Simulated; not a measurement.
# Calculated records

**Simulated STM of Cr(100)-(2x1)-Sn surface alloy**

The cell holds 10 atoms: 9 Cr and 1 Sn. Its edges and angles: a = 5.760 Å, b = 2.880 Å, c = 23.060 Å, α = 90.0°, β = 90.0°, γ = 90.0°. Vacuum lies along c.

* method: plane-wave DFT, PBE-D3(BJ), built-in PAW; Tersoff-Hamann images (and 1 further level or step)
* program: unnamed code
* settings of one run: cutoff 420 eV, 10×20×1 k-mesh, Fermi-Dirac occupations, smearing width 0.05 eV, collinear spin, surface Cr(100)-(2x1)-Sn surface alloy, biases (-0.2, -0.7, -1.5, 0.2, 0.7, 1.5) V, heights (3.5) Å, PAW set soft 2, starting moments 2 2 -2 -2 2 2 -2 -2 2 0 μB
* cost: 4 runs, 9.6 min in all on 4 threads of AMD EPYC 7B13 (Zen 3), shared host (the runs of this entry)
* notes: The run is spin-polarised, with a total moment of 4.57 μB a cell (absolute 18.14). The program’s warnings: moment headroom below auto, published levels not confirmed and xc potential rough in thin density. The in-plane cell was held at the value typed in, not relaxed. Spin-orbit coupling is left out, which matters for the bands of elements this heavy.
* work function: 4.29 eV
* filled states, sample bias -0.2 V, setpoint the mean density at 3.5 Å: corrugation 0.58 Å, highest over Sn
* filled states, sample bias -0.7 V, setpoint the mean density at 3.5 Å: corrugation 0.47 Å, highest over Sn
* filled states, sample bias -1.5 V, setpoint the mean density at 3.5 Å: corrugation 0.55 Å, highest over Sn
* empty states, sample bias +0.2 V, setpoint the mean density at 3.5 Å: corrugation 0.33 Å, highest over Sn
* empty states, sample bias +0.7 V, setpoint the mean density at 3.5 Å: corrugation 0.58 Å, highest over Sn
* empty states, sample bias +1.5 V, setpoint the mean density at 3.5 Å: corrugation 0.26 Å, highest over Sn

The bright spots lie over Sn in the filled states and over Sn in the empty states, with corrugations from 0.26 to 0.58 Å. Between 3 and 5 Å the density falls as exp(−2κz) with κ from 1.06 to 1.18 Å⁻¹, so the current drops by a factor of 8.3 to 11 per ångström.

[Hosts, paths, dates, database ids (printed as entryN), source tags and the programs' standing remarks are cut or masked in the printed files.]
